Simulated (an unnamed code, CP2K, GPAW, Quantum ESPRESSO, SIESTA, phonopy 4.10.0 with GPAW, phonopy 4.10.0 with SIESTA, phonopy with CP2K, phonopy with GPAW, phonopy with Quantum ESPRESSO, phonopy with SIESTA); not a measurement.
# KSrCl3 (Pm-3m): modes at Γ in several programs, part 3 of 4

Is this structure of KSrCl3 (Pm-3m) stable at the zone centre, and do the programs agree?

unnamed code; DFT PBEsol, scalar-relativistic, plane waves, PAW (first level; the others are named where they enter).

So far, highest optical zone-centre mode (no LO-TO term) (cm⁻¹): step 6 (linear response in the unnamed code, PBEsol) 250; step 8 (force constants by phonopy, Quantum ESPRESSO PBEsol) 250.

The structure was built from a prototype and need not be the compound's stable phase.

### Step 11. Displaced cells, GPAW LDA (own cell)

Level of this step: DFT LDA, scalar-relativistic, plane waves, GPAW PAW setups (GPAW).

File forces.py:

```python
import os
import numpy as np
from ase.io import read, write
from gpaw import GPAW, PW, FermiDirac
from glob import glob
from ase.parallel import parprint, world

def calculator(label):
    return GPAW(mode=PW(600), xc='LDA', kpts={'size': (4, 4, 4), 'gamma': True}, occupations=FermiDirac(0.01),
                convergence={'forces': 1e-4, 'density': 1e-7}, maxiter=200, txt=label + '.txt')

forces = []
for name in sorted(glob('POSCAR-*')):
    atoms = read(name, format='vasp')
    atoms.calc = calculator(name.replace('POSCAR', 'disp'))
    forces.append(atoms.get_forces())
    parprint(name, 'energy', round(atoms.get_potential_energy(), 6), 'eV  largest force', round(float(abs(forces[-1]).max()), 5), 'eV/A', flush=True)
if world.rank == 0:
    np.save('forces.npy', np.array(forces))
```

File POSCAR:

```
K  Sr Cl
 1.0000000000000000
     5.4933614999999998    0.0000000000000000    0.0000000000000000
     0.0000000000000000    5.4933614999999998    0.0000000000000000
     0.0000000000000000    0.0000000000000000    5.4933614999999998
 K   Sr  Cl 
   1   1   3
Direct
  0.0000000000000000  0.0000000000000000  0.0000000000000000
  0.5000000000000000  0.5000000000000000  0.5000000000000000
  0.5000000000000000  0.5000000000000000  0.0000000000000000
  0.5000000000000000  0.0000000000000000  0.5000000000000000
  0.0000000000000000  0.5000000000000000  0.5000000000000000
```

File displace.py:

```python
import phonopy
from phonopy.interface.calculator import read_crystal_structure, write_supercells_with_displacements

cell, info = read_crystal_structure('POSCAR', interface_mode='vasp')
ph = phonopy.Phonopy(cell, supercell_matrix=[1, 1, 1], primitive_matrix='P')
ph.generate_displacements(distance=0.02)
write_supercells_with_displacements('vasp', ph.supercell, ph.supercells_with_displacements)
ph.save('phonopy_disp.yaml')
print(len(ph.supercells_with_displacements), 'displaced supercells of', len(ph.supercell), 'atoms')
```

Started as:

```bash
$ python displace.py
$ mpirun -n 2 gpaw python forces.py
```

Output:

```text
POSCAR-001 energy -20.932672 eV  largest force 0.00771 eV/A
POSCAR-002 energy -20.931284 eV  largest force 0.13121 eV/A
POSCAR-003 energy -20.931843 eV  largest force 0.10857 eV/A
```

Numbers from this step:

```
net force left over, by displaced cell : 0, 0, 0 eV/Å
```

The largest force components lie between 0.0077 and 0.13 eV/Å.

### Step 12. From forces to phonons, GPAW LDA (own cell)

File phonons.py:

```python
import numpy as np
import phonopy

ph = phonopy.load('phonopy_disp.yaml', produce_fc=False, is_nac=False)
f = np.load('forces.npy')
ph.forces = f - f.mean(axis=1, keepdims=True)
ph.produce_force_constants()
ph.symmetrize_force_constants()
ph.run_qpoints([[0, 0, 0]])
print('THz', np.round(ph.qpoints.frequencies[0], 3))
ph.set_irreps([0, 0, 0], degeneracy_tolerance=0.05)
ph.show_irreps()
```

Started as:

```bash
$ python phonons.py
```

Output:

```text
THz [-2.25  -2.25  -2.25  -1.454 -1.454 -1.454 -0.    -0.     0.     2.087
  2.087  2.087  8.334  8.334  8.334]

-------------------------------
  Irreducible representations
-------------------------------
q-point: [0. 0. 0.]
Point group: m-3m
Point group at q-point: m-3m

Original rotation matrices:

     1         2         3         4         5         6
 --------  --------  --------  --------  --------  --------
  1  0  0  -1  0  0   0 -1  0   0  1  0  -1  0  0   1  0  0
  0  1  0   0 -1  0   1  0  0  -1  0  0   0 -1  0   0  1  0
  0  0  1   0  0 -1   0  0  1   0  0 -1   0  0  1   0  0 -1

     7         8         9        10        11        12
 --------  --------  --------  --------  --------  --------
  0  1  0   0 -1  0   1  0  0  -1  0  0   0 -1  0   0  1  0
 -1  0  0   1  0  0   0 -1  0   0  1  0  -1  0  0   1  0  0
  0  0  1   0  0 -1   0  0 -1   0  0  1   0  0 -1   0  0  1

    13        14        15        16        17        18
 --------  --------  --------  --------  --------  --------
 -1  0  0   1  0  0   0  1  0   0 -1  0   0  0  1   0  0 -1
  0  1  0   0 -1  0   1  0  0  -1  0  0   1  0  0  -1  0  0
  0  0 -1   0  0  1   0  0 -1   0  0  1   0  1  0   0 -1  0

    19        20        21        22        23        24
 --------  --------  --------  --------  --------  --------
  0  0  1   0  0 -1   0  0  1   0  0 -1   0  0  1   0  0 -1
  0 -1  0   0  1  0  -1  0  0   1  0  0   0  1  0   0 -1  0
  1  0  0  -1  0  0   0 -1  0   0  1  0  -1  0  0   1  0  0

    25        26        27        28        29        30
 --------  --------  --------  --------  --------  --------
  0  0 -1   0  0  1   0  0 -1   0  0  1   0  0 -1   0  0  1
  1  0  0  -1  0  0   0 -1  0   0  1  0  -1  0  0   1  0  0
  0 -1  0   0  1  0  -1  0  0   1  0  0   0  1  0   0 -1  0

    31        32        33        34        35        36
 --------  --------  --------  --------  --------  --------
  0  0 -1   0  0  1   0  1  0   0 -1  0   1  0  0  -1  0  0
[...]
37        38        39        40        41        42
 --------  --------  --------  --------  --------  --------
[...]
43        44        45        46        47        48
 --------  --------  --------  --------  --------  --------
[...]
Transformation matrix:

 1.000  0.000  0.000
 0.000  1.000  0.000
 0.000  0.000  1.000

Rotation matrices after transformation matrix:

     E         i        C4        S4       C4^2       sgh
 --------  --------  --------  --------  --------  --------
[...]
C4        S4       C4^2       sgh       C2        sgd
 --------  --------  --------  --------  --------  --------
[...]
C4^2       sgh       C2        sgd       C3        S6
 --------  --------  --------  --------  --------  --------
[...]
C2        sgd       C3        S6        C4        S4
 --------  --------  --------  --------  --------  --------
[...]
C3        S6        C2        sgd       C3        S6
 --------  --------  --------  --------  --------  --------
[...]
C4        S4        C3        S6        C4        S4
 --------  --------  --------  --------  --------  --------
[...]
0  1  0   0 -1  0   0  0  1   0  0 -1   0  0  1   0  0 -1
  1  0  0  -1  0  0   1  0  0  -1  0  0   0 -1  0   0  1  0

    C3        S6        C2        sgd       C3        S6
 --------  --------  --------  --------  --------  --------
  0 -1  0   0  1  0  -1  0  0   1  0  0   0 -1  0   0  1  0
  0  0  1   0  0 -1   0  0  1   0  0 -1   0  0 -1   0  0  1
 -1  0  0   1  0  0   0  1  0   0 -1  0   1  0  0  -1  0  0

    C2        sgd       C3        S6        C4        S4
 --------  --------  --------  --------  --------  --------
 -1  0  0   1  0  0   0  1  0   0 -1  0   1  0  0  -1  0  0
  0  0 -1   0  0  1   0  0 -1   0  0  1   0  0 -1   0  0  1
  0 -1  0   0  1  0  -1  0  0   1  0  0   0  1  0   0 -1  0

Character table:

  1 (  -2.250): T1u
    ( 3,   0.0) ( 3, 180.0) ( 1,   0.0) ( 1, 180.0) ( 1, 180.0) ( 1,   0.0)
    ( 1,   0.0) ( 1, 180.0) ( 1, 180.0) ( 1,   0.0) ( 1, 180.0) ( 1,   0.0)
    ( 1, 180.0) ( 1,   0.0) ( 1, 180.0) ( 1,   0.0) ( 0,   0.0) ( 0,   0.0)
    ( 1, 180.0) ( 1,   0.0) ( 0,   0.0) ( 0,   0.0) ( 1,   0.0) ( 1, 180.0)
    ( 0,   0.0) ( 0,   0.0) ( 1, 180.0) ( 1,   0.0) ( 0,   0.0) ( 0,   0.0)
    ( 1,   0.0) ( 1, 180.0) ( 0,   0.0) ( 0,   0.0) ( 1,   0.0) ( 1, 180.0)
    ( 0,   0.0) ( 0,   0.0) ( 1, 180.0) ( 1,   0.0) ( 0,   0.0) ( 0,   0.0)
    ( 1, 180.0) ( 1,   0.0) ( 0,   0.0) ( 0,   0.0) ( 1,   0.0) ( 1, 180.0)

  4 (  -1.454): T2u
    ( 3,   0.0) ( 3, 180.0) ( 1, 180.0) ( 1,   0.0) ( 1, 180.0) ( 1,   0.0)
    ( 1, 180.0) ( 1,   0.0) ( 1, 180.0) ( 1,   0.0) ( 1,   0.0) ( 1, 180.0)
    ( 1, 180.0) ( 1,   0.0) ( 1,   0.0) ( 1, 180.0) ( 0,   0.0) ( 0,   0.0)
    ( 1,   0.0) ( 1, 180.0) ( 0,   0.0) ( 0,   0.0) ( 1, 180.0) ( 1,   0.0)
    ( 0,   0.0) ( 0,   0.0) ( 1,   0.0) ( 1, 180.0) ( 0,   0.0) ( 0,   0.0)
    ( 1, 180.0) ( 1,   0.0) ( 0,   0.0) ( 0,   0.0) ( 1, 180.0) ( 1,   0.0)
    ( 0,   0.0) ( 0,   0.0) ( 1,   0.0) ( 1, 180.0) ( 0,   0.0) ( 0,   0.0)
    ( 1,   0.0) ( 1, 180.0) ( 0,   0.0) ( 0,   0.0) ( 1, 180.0) ( 1,   0.0)

  7 (  -0.000): T1u
[...]
10 (   2.087): T1u
[...]
13 (   8.334): T1u
    ( 3,   0.0) ( 3, 180.0) ( 1,   0.0) ( 1, 180.0) ( 1, 180.0) ( 1,   0.0)
    ( 1,   0.0) ( 1, 180.0) ( 1, 180.0) ( 1,   0.0) ( 1, 180.0) ( 1,   0.0)
    ( 1, 180.0) ( 1,   0.0) ( 1, 180.0) ( 1,   0.0) ( 0,   0.0) ( 0,   0.0)
    ( 1, 180.0) ( 1,   0.0) ( 0,   0.0) ( 0,   0.0) ( 1,   0.0) ( 1, 180.0)
    ( 0,   0.0) ( 0,   0.0) ( 1, 180.0) ( 1,   0.0) ( 0,   0.0) ( 0,   0.0)
    ( 1,   0.0) ( 1, 180.0) ( 0,   0.0) ( 0,   0.0) ( 1,   0.0) ( 1, 180.0)
    ( 0,   0.0) ( 0,   0.0) ( 1, 180.0) ( 1,   0.0) ( 0,   0.0) ( 0,   0.0)
    ( 1, 180.0) ( 1,   0.0) ( 0,   0.0) ( 0,   0.0) ( 1,   0.0) ( 1, 180.0)
```

Numbers from this step:

```
highest optical zone-centre mode (no LO-TO term) : 278.0 cm⁻¹
lowest optical zone-centre mode                  : -75.06 cm⁻¹
```

No LO-TO term; unit eigenvectors of the mass-weighted matrix. Modes at Γ, with each element's share of the kinetic energy (negative means imaginary):

```csv
mode,frequency (cm⁻¹),symmetry,K %,Sr %,Cl %
1,-75.1,T1u,64,0,36
2,-75.1,T1u,64,0,36
3,-75.1,T1u,64,0,36
4,-48.5,T2u,0,0,100
5,-48.5,T2u,0,0,100
6,-48.5,T2u,0,0,100
7,0.0,T1u,17,38,46
8,0.0,T1u,17,38,46
9,0.0,T1u,17,38,46
10,69.6,T1u,19,38,42
11,69.6,T1u,19,38,42
12,69.6,T1u,19,38,42
13,278.0,T1u,0,24,76
14,278.0,T1u,0,24,76
15,278.0,T1u,0,24,76
```

The highest optical mode goes from 250 cm⁻¹ in the first level to 278 cm⁻¹, in a cell 4.8 % smaller, which alone would push it that way.

### Step 13. The two compared: unnamed-code PBEsol and GPAW LDA 600 (own cell)

Worked out from the results:

* root-mean-square difference: 16.81 cm⁻¹
* largest difference: 27.9 cm⁻¹

Optical modes, paired by symmetry label. Frequencies side by side, by row:

```csv
q (reciprocal lattice),mode,unnamed-code PBEsol (cm⁻¹),GPAW LDA 600 (own cell) (cm⁻¹)
0 0 0,1,-65.8,-75.1
0 0 0,2,-65.8,-75.1
0 0 0,3,-65.8,-75.1
0 0 0,4,-33.5,-48.5
0 0 0,5,-33.5,-48.5
0 0 0,6,-33.5,-48.5
0 0 0,10,76,69.6
0 0 0,11,76,69.6
0 0 0,12,76,69.6
0 0 0,13,250.1,278
0 0 0,14,250.1,278
0 0 0,15,250.1,278
```

The largest difference on the solved modes is 27.9 cm⁻¹, 11 % of the first level's highest frequency, on a mode that goes from 250 to 278 cm⁻¹.

### Step 14. Relaxing the cell, SIESTA PBEsol DZP

A level has its own equilibrium cell, which is sought here; levels that aren't relaxed below take the first one's cell. Strictly confined atomic orbitals (DZP) keep the basis small; forces then carry an error of the basis and a ripple from the real-space grid.

This step: DFT PBEsol, numerical atomic orbitals (DZP), PseudoDojo norm-conserving pseudopotentials converted to PSML (SIESTA 5.4.2).

File relax.py:

```python
import os
import numpy as np
from ase.io import read, write
from ase.units import Rydberg
from ase.calculators.siesta import Siesta
from ase.calculators.siesta.parameters import Species
from ase.constraints import FixSymmetry
from ase.optimize import BFGS
from ase.filters import FrechetCellFilter

def calculator(label):
    return Siesta(label='siesta', directory=label, command='mpirun -n 2 siesta < PREFIX.fdf > PREFIX.out', xc='PBEsol', basis_set='DZP',
                  energy_shift=0.002 * Rydberg, mesh_cutoff=800 * Rydberg, spin='non-polarized', pseudo_path=os.path.abspath('pseudo'), symlink_pseudos=True,
                  species=[Species(symbol=e, basis_set='DZP', pseudopotential=e + '.psml') for e in ['K', 'Sr', 'Cl']],
                  fdf_arguments={'kgrid.MonkhorstPack': ['4 0 0 0.0', '0 4 0 0.0', '0 0 4 0.0'], 'SCF.DM.Tolerance': 1e-6, 'MaxSCFIterations': 200, 'SCF.MustConverge': True,
                                 'ElectronicTemperature': '0.01 eV', 'SCF.Mixer.Weight': 0.2, 'SCF.Mixer.History': 8, 'Diag.ParallelOverK': True,
                                 'Grid.CellSampling': ['0.5 0.5 0.0', '0.5 0.0 0.5', '0.0 0.5 0.5']})

atoms = read('POSCAR')
atoms.set_constraint(FixSymmetry(atoms, symprec=1e-3))
atoms.calc = calculator('relax')
opt = BFGS(FrechetCellFilter(atoms), trajectory='relax.traj')
if not opt.run(fmax=0.002, steps=80):
    raise RuntimeError('relaxation not converged')
print('cell', atoms.cell.cellpar().round(4), 'volume per atom', round(atoms.get_volume() / len(atoms), 4))
```

File POSCAR:

```
K  Sr Cl
 1.0000000000000000
     5.5843967302675024    0.0000000000000000    0.0000000000000000
     0.0000000000000000    5.5843967302675024    0.0000000000000000
     0.0000000000000000    0.0000000000000000    5.5843967302675024
 K   Sr  Cl 
   1   1   3
Direct
  0.0000000000000000  0.0000000000000000 -0.0000000000000000
  0.5000000000000000  0.5000000000000000  0.5000000000000000
  0.5000000000000000  0.5000000000000000  0.0000000000000000
  0.5000000000000000 -0.0000000000000000  0.5000000000000000
 -0.0000000000000000  0.5000000000000000  0.5000000000000000
```

Started as:

```bash
$ python relax.py
```

Output:

```text
[clock times left out]
Step          Energy          fmax
BFGS:    0    -3090.925968        0.456122
BFGS:    1    -3090.934647        0.433268
BFGS:    2    -3091.019946        0.039243
BFGS:    3    -3091.020719        0.003563
BFGS:    4    -3091.020725        0.000042
cell [ 5.7471  5.7471  5.7471 90.     90.     90.    ] volume per atom 37.964
```

Step by step:

```csv
step,energy less that of the first step (eV),volume (Å³)
1,0.0000,174.15
2,-0.0087,174.83
3,-0.0940,188.29
4,-0.0948,189.68
5,-0.0948,189.82
```

```csv
"conventional cell, symmetrised",before,after,change
a (Å),5.584,5.747,+2.9 %
b (Å),5.584,5.747,+2.9 %
c (Å),5.584,5.747,+2.9 %
volume (Å³/atom),34.83,37.96,+9.0 %
```

The relaxed structure:

```xyz
5
Lattice="5.7471 0.0000 0.0000 0.0000 5.7471 0.0000 0.0000 0.0000 5.7471" Properties=species:S:1:pos:R:3 pbc="T T T"
K     0.0000    0.0000    0.0000
Sr    2.8735    2.8735    2.8735
Cl    2.8735    2.8735    0.0000
Cl    2.8735    0.0000    2.8735
Cl    0.0000    2.8735    2.8735
```

Worked out from the results:

```
volume per atom : 37.96 Å³
```

Its volume is 9.0 % above that of the first level, more than one functional should allow: the basis or the potentials of one of the two are at fault.

### Step 15. Displaced cells, SIESTA PBEsol DZP (own cell)

File forces.py:

```python
import os
import numpy as np
from ase.io import read, write
from ase.units import Rydberg
from ase.calculators.siesta import Siesta
from ase.calculators.siesta.parameters import Species
from glob import glob

def calculator(label):
    return Siesta(label='siesta', directory=label, command='mpirun -n 2 siesta < PREFIX.fdf > PREFIX.out', xc='PBEsol', basis_set='DZP',
                  energy_shift=0.002 * Rydberg, mesh_cutoff=800 * Rydberg, spin='non-polarized', pseudo_path=os.path.abspath('pseudo'), symlink_pseudos=True,
                  species=[Species(symbol=e, basis_set='DZP', pseudopotential=e + '.psml') for e in ['K', 'Sr', 'Cl']],
                  fdf_arguments={'kgrid.MonkhorstPack': ['4 0 0 0.0', '0 4 0 0.0', '0 0 4 0.0'], 'SCF.DM.Tolerance': 1e-6, 'MaxSCFIterations': 200, 'SCF.MustConverge': True,
                                 'ElectronicTemperature': '0.01 eV', 'SCF.Mixer.Weight': 0.2, 'SCF.Mixer.History': 8, 'Diag.ParallelOverK': True,
                                 'Grid.CellSampling': ['0.5 0.5 0.0', '0.5 0.0 0.5', '0.0 0.5 0.5']})

forces = []
for name in sorted(glob('POSCAR-*')):
    atoms = read(name, format='vasp')
    atoms.calc = calculator(name.replace('POSCAR', 'disp'))
    forces.append(atoms.get_forces())
    print(name, 'energy', round(atoms.get_potential_energy(), 6), 'eV  largest force', round(float(abs(forces[-1]).max()), 5), 'eV/A', flush=True)
np.save('forces.npy', np.array(forces))
```

File POSCAR:

```
K  Sr Cl
 1.0000000000000000
     5.7470824999999985    0.0000000000000000    0.0000000000000000
     0.0000000000000000    5.7470824999999985    0.0000000000000000
     0.0000000000000000    0.0000000000000000    5.7470824999999985
 K   Sr  Cl 
   1   1   3
Direct
  0.0000000000000000  0.0000000000000000  0.0000000000000000
  0.5000000000000000  0.5000000000000000  0.5000000000000000
  0.5000000000000000  0.5000000000000000  0.0000000000000000
  0.5000000000000000  0.0000000000000000  0.5000000000000000
  0.0000000000000000  0.5000000000000000  0.5000000000000000
```

displace.py is that of step 11.

Started as:

```bash
$ python displace.py
$ python forces.py
```

Output:

```text
POSCAR-001 energy -3091.020782 eV  largest force 0.00752 eV/A
POSCAR-002 energy -3091.019344 eV  largest force 0.13771 eV/A
POSCAR-003 energy -3091.019975 eV  largest force 0.10791 eV/A
```

Numbers from this step:

```
net force left over, by displaced cell : 1.00e-5, 3.50e-4, 0 eV/Å
```

The largest force components lie between 0.0075 and 0.14 eV/Å.

### Step 16. From forces to phonons, SIESTA PBEsol DZP (own cell)

phonons.py is that of step 12.

Started as:

```bash
$ python phonons.py
```

Output:

```text
THz [-2.125 -2.125 -2.125 -1.435 -1.435 -1.435 -0.    -0.     0.     2.225
  2.225  2.225  8.347  8.347  8.347]

-------------------------------
  Irreducible representations
-------------------------------
q-point: [0. 0. 0.]
Point group: m-3m
Point group at q-point: m-3m

Original rotation matrices:

     1         2         3         4         5         6
 --------  --------  --------  --------  --------  --------
  1  0  0  -1  0  0   0 -1  0   0  1  0  -1  0  0   1  0  0
  0  1  0   0 -1  0   1  0  0  -1  0  0   0 -1  0   0  1  0
  0  0  1   0  0 -1   0  0  1   0  0 -1   0  0  1   0  0 -1

     7         8         9        10        11        12
 --------  --------  --------  --------  --------  --------
[...]
13        14        15        16        17        18
 --------  --------  --------  --------  --------  --------
[...]
37        38        39        40        41        42
[...]
43        44        45        46        47        48
[...]
Transformation matrix:

 1.000  0.000  0.000
 0.000  1.000  0.000
[...]
C2        sgd       C3        S6        C4        S4
[...]
C3        S6        C2        sgd       C3        S6
[...]
C4        S4        C3        S6        C4        S4
[...]
C3        S6        C2        sgd       C3        S6
 --------  --------  --------  --------  --------  --------
[...]
C2        sgd       C3        S6        C4        S4
 --------  --------  --------  --------  --------  --------
[...]
0  0 -1   0  0  1   0  0 -1   0  0  1   0  0 -1   0  0  1
  0 -1  0   0  1  0  -1  0  0   1  0  0   0  1  0   0 -1  0

Character table:

  1 (  -2.125): T1u
    ( 3,   0.0) ( 3, 180.0) ( 1,   0.0) ( 1, 180.0) ( 1, 180.0) ( 1,   0.0)
    ( 1,   0.0) ( 1, 180.0) ( 1, 180.0) ( 1,   0.0) ( 1, 180.0) ( 1,   0.0)
    ( 1, 180.0) ( 1,   0.0) ( 1, 180.0) ( 1,   0.0) ( 0,   0.0) ( 0,   0.0)
[...]
4 (  -1.435): T2u
[...]
7 (  -0.000): T1u
[...]
10 (   2.225): T1u
[...]
13 (   8.347): T1u
[...]
( 0,   0.0) ( 0,   0.0) ( 1, 180.0) ( 1,   0.0) ( 0,   0.0) ( 0,   0.0)
    ( 1, 180.0) ( 1,   0.0) ( 0,   0.0) ( 0,   0.0) ( 1,   0.0) ( 1, 180.0)
```

Worked out from the results:

| Property | Result |
| --- | --- |
| highest optical zone-centre mode (no LO-TO term) | 278.4 cm⁻¹ |
| lowest optical zone-centre mode | -70.89 cm⁻¹ |

No LO-TO term; unit eigenvectors of the mass-weighted matrix. Modes at Γ, with each element's share of the kinetic energy (negative means imaginary):

```csv
mode,frequency (cm⁻¹),symmetry,K %,Sr %,Cl %
1,-70.9,T1u,63,0,37
2,-70.9,T1u,63,0,37
3,-70.9,T1u,63,0,37
4,-47.9,T2u,0,0,100
5,-47.9,T2u,0,0,100
6,-47.9,T2u,0,0,100
7,0.0,T1u,17,38,46
8,0.0,T1u,17,38,46
9,0.0,T1u,17,38,46
10,74.2,T1u,21,37,42
11,74.2,T1u,21,37,42
12,74.2,T1u,21,37,42
13,278.4,T1u,0,25,75
14,278.4,T1u,0,25,75
15,278.4,T1u,0,25,75
```

The highest optical mode goes from 250 cm⁻¹ in the first level to 278 cm⁻¹, in a cell 9.0 % larger.

### Step 17. Side by side: unnamed-code PBEsol and SIESTA PBEsol DZP (own cell)

Worked out from the results:

| Item | Value |
| --- | --- |
| root-mean-square difference | 16.11 cm⁻¹ |
| largest difference | 28.3 cm⁻¹ |

Optical modes, paired by symmetry label. Frequencies side by side, by row:

```csv
q (reciprocal lattice),mode,unnamed-code PBEsol (cm⁻¹),SIESTA PBEsol DZP (own cell) (cm⁻¹)
0 0 0,1,-65.8,-70.9
0 0 0,2,-65.8,-70.9
0 0 0,3,-65.8,-70.9
0 0 0,4,-33.5,-47.9
0 0 0,5,-33.5,-47.9
0 0 0,6,-33.5,-47.9
0 0 0,10,76,74.2
0 0 0,11,76,74.2
0 0 0,12,76,74.2
0 0 0,13,250.1,278.4
0 0 0,14,250.1,278.4
0 0 0,15,250.1,278.4
```

The largest difference on the solved modes is 28.3 cm⁻¹, 11 % of the first level's highest frequency, on a mode that goes from 250 to 278 cm⁻¹.

(Part 3 of 4 ends here.)

[Host names and launcher messages were left out of these logs when they were recorded.]

[Logs are printed without paths, hosts, clocks, repeated set-up lines and the standing remarks that a program may print on its own settings, such as how far it seeks lower states.]

[Hosts, paths, dates, database ids (printed as entryN), source tags and the programs' standing remarks are cut or masked in the printed files.]

[This study's Quantum ESPRESSO runs used version 7.5.]
